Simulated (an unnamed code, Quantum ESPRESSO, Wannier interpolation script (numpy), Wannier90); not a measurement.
# Turning the moments of free-standing triangular W monolayer, spacing 3.069 A

Aim: see how the Hall vector of free-standing triangular W monolayer, spacing 3.069 A follows the direction of the moments.

Program: the unnamed code. Level of theory: PBE, plane waves, spinors with spin–orbit coupling; Wannier interpolation. Results are calculated unless marked as measured.

### Step 1. The starting structure

The cell holds 1 atom: 1 W. Its edges and angles: a = 3.069 Å, b = 3.069 Å, c = 14.000 Å, α = 90.0°, β = 90.0°, γ = 120.0°. model lattice. Vacuum lies along c.

 

### Step 2. Self-consistent run, the unnamed code

Without spin–orbit coupling the anomalous Hall conductivity of a collinear magnet vanishes, so the run uses two-component states. It also sets the energy scale for the windows of the Wannier step. With the coupling on, the direction of the moments lowers the symmetry and decides which components may be finite. A path through the zone is solved too, as a test for the model.

Starting order: parallel moments, majority spin along (0.00, 0.00, 1.00).

The input, input.yaml:

```yaml
crystal:
  lattice:
    - [3.069, 0.0, 0.0]
    - [-1.5345, 2.657832, 0.0]
    - [0.0, 0.0, 14.0]
  atoms:
    - { symbol: W, position: [0.0, 0.0, 0.5], spin: 1.0, spin_axis: [0.0, 0.0, 1.0] }
kpoints:
  mp_grid: { grid: [8, 8, 1] }
  band_path:
    path:
      - [0.0, 0.0, 0.0]
      - [0.4999999975, 3.4e-09, 0.0]
      - [0.3333333317, 0.3333333384, 0.0]
      - [0.0, 0.0, 0.0]
    npoints: 15
scf:
  occupations: { method: fermi_dirac, width: 0.05 }
  n_extra_bands: 14
  max_iter: 120
hamiltonian:
  xc: pbe
  pseudopotentials: { kind: nc_fr }
magnetization:
  noncollinear: true
  spin_orbit: true
basis:
  ecutwfc: 810.0
output:
  write_bands: true
  eigenvalues: true
checkpoint:
  write: ck
```

Started as:

```console
dft run input.yaml --threads 2 --pin off --max-ram 6144MiB --backend cpu --events-out ev --progress --plain --runs-dir out
```

Numbers of over 12 decimals in the logs are rounded to 6 here.

Output:

```text
Warning: basis.ecutwfc = 810 eV is below the records' recommended 1006.821291 eV, and the density's cutoff is lower with it unless basis.ecutrho_ratio is high enough to keep the records' density cutoff: compare with a run at a higher cutoff
scf.n_extra_bands = 14 over 14 filled bands (N_el = 14.0): the run solves 28 bands
Engine: dft, aarch64-unknown-linux-gnu
Pseudopotentials: kind: nc_fr
[...]
k-point 0: bands = [... 10 lower, -2.5315, -1.3969, -1.1517, -1.0562, -0.7473, -0.4987, -0.4828, 0.1260, ... 10 higher]
  k-point 1: bands = [... 10 lower, -2.3651, -1.5306, -1.3060, -1.0663, -0.7812, -0.5636, -0.4521, -0.2903, ... 10 higher]
  k-point 2: bands = [... 10 lower, -2.1451, -1.8649, -1.7572, -1.6773, -1.2487, -0.2719, 0.4581, 0.5132, ... 10 higher]
  k-point 9: bands = [... 10 lower, -2.0876, -1.7886, -1.3849, -1.2705, -1.0133, -0.9663, -0.4963, 0.7916, ... 10 higher]
[key lines of the parts left out:]
SCF converged after 24 iterations
Magnetization: |M| = 1.0251 μB,  M = (+0.0000, +0.0000, +1.0251) μB
Free energy (F): -2063.868333 eV
Fermi energy:    -1.081434 eV
```

The job ended after 43 s (2 threads of Arm Neoverse V2, shared host; peak memory 0.69 GiB; 85 s of CPU time).

Read from the output:

* Fermi energy: -1.081 eV
* magnetization: 1.025 μB

The run ends ferromagnetic, in the typed pattern.

The cutoff lies under the one recommended for these potentials, to save time; total energies need not be converged at it.

### Step 3. Wannier functions

The dense sums are done on a tight-binding model made from this coarse mesh. The frozen window covers the Fermi energy, where the model has to be best; the outer window reaches high to give the trial orbitals states to project on.

Trial orbitals: W 6s, W 6p and W 5d (18 spinor functions). The windows are counted from the Fermi energy of the run before: outer to 38.0 eV above it, frozen to 3.0 eV.

input.yaml, the sections that differ from step 2:

```yaml
kpoints:
  mp_grid: { grid: [8, 8, 1] }
checkpoint:
  read: ck
  post_process_only: true
output:
  wannier:
    kmesh: [5, 5, 1]
    projections:
      - { species: W, l: s, shell: 6 }
      - { species: W, l: p, shell: 6 }
      - { species: W, l: d, shell: 5 }
    seedname: w
    disentanglement: { window: [-6.8, 36.92], frozen_window: [-6.8, 1.92] }
# crystal, scf, hamiltonian, magnetization, basis: as in step 2
```

Output:

```text
[...]
W: the file doesn't list 6p, so it is added from the neutral free atom
[...]
Crystal: 1 atoms, lattice volume = 114.196 Å³
Basis set: ecut = 810 eV, 5939 PW (Γ)
Bands: 28, of which v1, the nominal top of the filled ones, is band 14 counted from 1 (13 counted from 0)
Symmetry: 12 space group operations + 12 with time reversal
[...]
k-points: 10 of 64 (time reversal used)
[...]
--- Band table (eV; the first three rows and the last of 10) ---
  k-point 0: bands = [... 10 lower, -2.5315, -1.3969, -1.1517, -1.0562, -0.7473, -0.4987, -0.4828, 0.1260, ... 10 higher]
  k-point 1: bands = [... 10 lower, -2.3651, -1.5306, -1.3060, -1.0663, -0.7812, -0.5636, -0.4521, -0.2903, ... 10 higher]
  k-point 2: bands = [... 10 lower, -2.1451, -1.8649, -1.7572, -1.6773, -1.2487, -0.2719, 0.4581, 0.5132, ... 10 higher]
  k-point 9: bands = [... 10 lower, -2.0876, -1.7886, -1.3849, -1.2705, -1.0133, -0.9663, -0.4963, 0.7916, ... 10 higher]
[key lines of the parts left out:]
Magnetization: |M| = 1.0251 μB,  M = (+0.0000, +0.0000, +1.0251) μB
Free energy (F): -2063.868333 eV
Fermi energy:    -1.081434 eV
```

Elapsed: 3.4 min, on 2 threads; peak memory 1.7 GiB.

The run wrote the overlaps, projections and energies for the next step.

### Step 4. Interpolation on dense meshes

The Berry curvature peaks sharply where spin–orbit coupling splits states near the Fermi energy, so the sum is repeated on finer meshes, and a temperature smooths the occupation step.

A script picks the subspace from the projections, lowers the spread by a short descent, and takes spin and orbital operators from the orthonormalised projections. Pairs of states closer than 0.02 eV are damped in the spin and orbital sums (the key broadening serves the optics alone). Meshes are rounded to multiples of the Wannier mesh, and the results are averaged over the point group, which imposes its zeros and equalities. The tops of the windows are set anew from the energies on the Wannier mesh. The cell holds 14.0 Å along the normal, vacuum included. Logs give S/cm of that cell; tables and results give the sheet's conductance, and components with a current or field along the normal have no meaning. The axis is that of the majority spin, which the programs print as a positive magnetization.

The input, berry.in:

```
seed = w
model = projections
fermi_energy = -1.08143
temperature = 300
threads = 2
electrons = 6
moments = -0.000 -0.000 0.534
meshes = 60 60 1  130 130 1  195 195 1
reduce_mesh = true
outer_window = -6.8 36.87
frozen_window = -6.8 1.92
subspace_iterations = 15
spread_steps = 150
start = atomic
broadening = 0.05
plane = -0.5 -0.5 -0.0  1 0 0  0 1 0
plane_points = 61
node_window = 0.2
node_mesh = 14
tight_binding_limit = true
bands_file = bands.tsv
path = 0 0 0  0.5 3.4e-09 0  0.33333333 0.33333334 0  0 0 0
check_window = 1.5
```

Started as:

```console
python berry.py berry.in
```

Output:

```text
Wannier interpolation of Berry-phase quantities

 bands 149, functions 18, k-points 25 (5 5 1), neighbours 8
 states in the outer window: 119 to 140; frozen: 10 to 14
 subspace: Omega_I = 17.8191 A^2 after 15 iterations; least singular value of the projections 9.09e-02; spread descent 150 steps; share on the trial orbitals 0.9409
 total spread 23.5556 A^2
   n      centre (A)                     spread (A^2)
   1   -0.1797    0.1551    6.0674     1.3334
   2    0.3340    0.0891    7.8774     1.3654
   3   -0.1950    0.1688    7.9700     1.3125
   4    0.4157    0.1037    6.1571     1.3361
   5    0.7127    0.1159    6.7130     1.2952
   6   -0.5929    0.0769    7.5205     1.2712
[...]
sums are averaged over 24 operations of the point group (12 with time reversal)
 Fermi level of the model for 6 electrons at 300 K: -1.1190 eV (-38 meV from the typed one)

 bands on the path within 1.5 eV of the Fermi level: miss against the run's own, r.m.s. 24.0 meV, largest 124 meV (646 levels)
 model ready after 4 s

 anomalous Hall conductivity at the Fermi level (S/cm)
   mesh            T = 0: yz          zx          xy    |  T: yz          zx          xy       seconds   points summed
   60   60    1          0.0         0.0      -690.6  |         0.0         0.0      -622.5       0.9      3600
  130  130    1          0.0         0.0      -695.4  |         0.0         0.0      -639.7       0.5      1750
  195  195    1          0.0         0.0      -690.5  |         0.0         0.0      -642.9       0.9      3675
 mesh 60 60 1: spin Hall z:xy x:yz y:zx     -75.5      15.3      90.2; orbital    1329.0    -219.4    1075.2; Nernst   0.000   0.000   1.807
 mesh 130 130 1: spin Hall z:xy x:yz y:zx     -79.8      15.6      91.0; orbital    1322.0    -218.3    1065.1; Nernst   0.000   0.000   1.797
 mesh 195 195 1: spin Hall z:xy x:yz y:zx     -79.8      15.6      91.0; orbital    1322.2    -218.3    1065.5; Nernst   0.000   0.000   1.897
 without the off-diagonal position elements, mesh 130 130 1, at T:         0.0         0.0      -632.9
 largest part removed by the averaging on the shifted mesh 60 60 1 (noise of model and mesh): ahc 0, shc 38, ohc 30

 at the Fermi level, T = 300 K: states below 6.000, density of states 2.986 /eV a cell
 anomalous Nernst conductivity yz zx xy (A/(m K)):     0.000     0.000     1.897
 plasma energies xx yy zz (eV):    3.488    3.488    0.000
 spin moment of the model (muB):    0.000    0.000    1.009
 orbital moment about the atoms (muB):   0.0000   0.0000  -0.0338
 spin Hall conductivity ((hbar/e) S/cm); rows current, columns field
   x         0.0        0.0        0.0
             0.0        0.0       15.6
             0.0      -91.0        0.0
   y         0.0        0.0      -15.6
             0.0        0.0        0.0
            91.0        0.0        0.0
   z         0.0      -79.8        0.0
            79.8        0.0        0.0
             0.0        0.0        0.0
 orbital (atom-centred) Hall conductivity ((hbar/e) S/cm); rows current, columns field
   x         0.0        0.0        0.0
             0.0        0.0     -218.3
             0.0    -1065.5        0.0
   y         0.0        0.0      218.3
             0.0        0.0        0.0
          1065.5        0.0        0.0
   z         0.0     1322.2        0.0
         -1322.2        0.0        0.0
             0.0        0.0        0.0
[...]
curvature map on 61 x 61 points: largest |Omega| x y z (A^2)        0.1        0.2      128.6

 touching points of neighbouring bands within 0.2 eV: 1 found (0 s; the search isn't exhaustive)
    k (fractional)              lower band  E-EF (eV)  Chern number
   0.3619   0.4299   0.0000        6       0.110 line or unresolved

 done after 8 s
```

Wall time 8.2 s (2 threads); peak memory 0.37 GiB; 11 s of CPU time.

Counting electrons on the dense mesh moves the Fermi energy by -38 meV from the typed one; the mesh and smearing of the self-consistent run and the miss of the model all enter. All sums of the script use the moved value.

The model follows the run's bands within 1.5 eV of the Fermi energy to 24 meV r.m.s. and 124 meV at worst, inside the 50 and 400 meV that were set as limits.

On the meshes from coarse to fine the Hall conductance at 300 K reads -2.250, -2.312 and -2.323 e²/h. The last step changes it by under 1 %, so at the Fermi energy the sum has settled for this model.

On the meshes from coarse to fine the spin Hall component z:xy at 300 K reads -0.273, -0.288 and -0.288 (hbar/e) e²/h. The last step changes it by under 1 %, so at the Fermi energy the sum has settled for this model.

T = 300 K, mesh [195, 195, 1]. Table of anomalous Hall conductivity, xy by shift of the Fermi energy, zero at the neutral filling:

```
shift of the Fermi energy (eV)  anomalous Hall conductivity, xy (e²/h)
                         -1.50                                   0.596
                         -1.40                                    1.60
                         -1.35                                  -0.191
                         -1.25                                   -1.88
                         -1.20                                   -1.38
                         -1.10                                    1.68
                         -1.00                                    2.10
                         -0.95                                    2.61
                         -0.85                                    2.64
                         -0.75                                    3.09
                         -0.70                                    3.52
                         -0.60                                    3.51
                         -0.55                                    3.24
                         -0.45                                    1.44
                         -0.35                                    0.84
                         -0.30                                   0.742
                         -0.20                                   0.131
                         -0.10                                  -0.968
                         -0.05                                   -1.66
                          0.00                                   -2.32
                          0.05                                   -2.58
                          0.10                                   -2.10
                          0.20                                  -0.343
                          0.30                                   0.643
                          0.35                                    1.07
                          0.45                                   0.491
                          0.55                                   -1.56
                          0.60                                   -1.41
                          0.70                                  -0.542
                          0.75                                  -0.263
                          0.85                                   0.399
                          0.95                                   0.593
                          1.00                                   0.685
                          1.10                                    0.94
                          1.20                                    1.06
                          1.25                                    0.95
                          1.35                                   0.241
                          1.40                                  -0.093
                          1.50                                  -0.264
```

T = 300 K, mesh [195, 195, 1]. The spin Hall conductivity, z:xy by shift of the Fermi energy, zero at the neutral filling:

```
shift of the Fermi energy (eV)  spin Hall conductivity, z:xy ((hbar/e) e²/h)
                         -1.50                                        -0.276
                         -1.40                                        -0.592
                         -1.35                                        -0.502
                         -1.25                                        -0.804
                         -1.20                                        -0.459
                         -1.10                                          1.14
                         -1.00                                         0.832
                         -0.95                                         0.361
                         -0.85                                         0.301
                         -0.75                                         0.203
                         -0.70                                        -0.142
                         -0.60                                         -0.75
                         -0.55                                        -0.883
                         -0.45                                         -1.15
                         -0.35                                         -1.23
                         -0.30                                         -1.27
                         -0.20                                         -1.24
                         -0.10                                        -0.946
                         -0.05                                        -0.662
                          0.00                                        -0.288
                          0.05                                          0.04
                          0.10                                         0.279
                          0.20                                         0.209
                          0.30                                        -0.128
                          0.35                                         -0.25
                          0.45                                        -0.357
                          0.55                                        -0.478
                          0.60                                        -0.474
                          0.70                                        -0.331
                          0.75                                        -0.252
                          0.85                                        -0.086
                          0.95                                         0.118
                          1.00                                         0.243
                          1.10                                         0.437
                          1.20                                         0.537
                          1.25                                         0.524
                          1.35                                         0.318
                          1.40                                         0.173
                          1.50                                        -0.097
```

### Step 5. SCF on spinors, the unnamed code

The moments are set along another axis, and the chain is run anew.

Starting order: parallel moments, majority spin along (1.00, 0.00, 0.00).

input.yaml, the sections that differ from step 3:

```yaml
crystal:
  lattice:
    - [3.069, 0.0, 0.0]
    - [-1.5345, 2.657832, 0.0]
    - [0.0, 0.0, 14.0]
  atoms:
    - { symbol: W, position: [0.0, 0.0, 0.5], spin: 1.0, spin_axis: [1.0, 0.0, 0.0] }
kpoints:
  mp_grid: { grid: [8, 8, 1] }
  band_path:
    path:
      - [0.0, 0.0, 0.0]
      - [0.4999999975, 3.4e-09, 0.0]
      - [0.3333333317, 0.3333333384, 0.0]
      - [0.0, 0.0, 0.0]
    npoints: 15
output:
  write_bands: true
  eigenvalues: true
checkpoint:
  write: ck
# scf, hamiltonian, magnetization, basis: as in step 3
```

Started as:

```console
dft run input.yaml --threads 2 --pin off --max-ram 6144MiB --backend cpu --events-out ev --progress --plain --runs-dir out
```

Output:

```text
[...]
Crystal: 1 atoms, lattice volume = 114.196 Å³
Basis set: ecut = 810 eV, 5939 PW (Γ)
Bands: 28, of which v1, the nominal top of the filled ones, is band 14 counted from 1 (13 counted from 0)
Symmetry: 4 space group operations + 4 with time reversal
[...]
k-points: 21 of 64
Projection manifold: j_resolved (fully-relativistic pseudo-atomic orbitals)
[...]
k-point 0: bands = [... 10 lower, -2.5193, -1.2923, -1.2917, -1.0421, -0.5719, -0.5667, -0.4861, 0.1277, ... 10 higher]
  k-point 1: bands = [... 10 lower, -2.3531, -1.5153, -1.3083, -0.9840, -0.8841, -0.5058, -0.4170, -0.2847, ... 10 higher]
  k-point 2: bands = [... 10 lower, -2.1441, -1.9110, -1.6731, -1.5354, -1.3970, -0.2281, 0.3894, 0.7279, ... 10 higher]
  k-point 20: bands = [... 10 lower, -2.2644, -2.2288, -2.0728, -1.8435, -1.1365, -0.5275, -0.2453, 0.6641, ... 10 higher]
[key lines of the parts left out:]
SCF converged after 24 iterations
Magnetization: |M| = 1.0596 μB,  M = (+1.0596, -0.0000, +0.0000) μB
Free energy (F): -2063.872017 eV
Fermi energy:    -1.084748 eV
```

Elapsed: 63 s, on 2 threads; peak memory 0.76 GiB; 2.1 min of CPU time.

Numbers from this step:

- Fermi energy: -1.085 eV
- magnetization: 1.060 μB

The run ends ferromagnetic, in the typed pattern.

[end of part 1 of 2]

[Logs and program files are shortened in this print: banners, set-up blocks, solver, clock and traceback lines can be left out without a mark of their own.]

[Logs are printed without paths, hosts, clocks, repeated set-up lines and the standing remarks that a program may print on its own settings, such as how far it seeks lower states.]

[Hosts, paths, dates, database ids (printed as entryN), source tags and the programs' standing remarks are cut or masked in the printed files.]

[Where a cell is said to come from a database of computed structures, the database is the Materials Project.]

[Lattice constants of own cells that a recipe calls measured were typed without a cited source.]

[This study's Quantum ESPRESSO runs used version 7.5.]
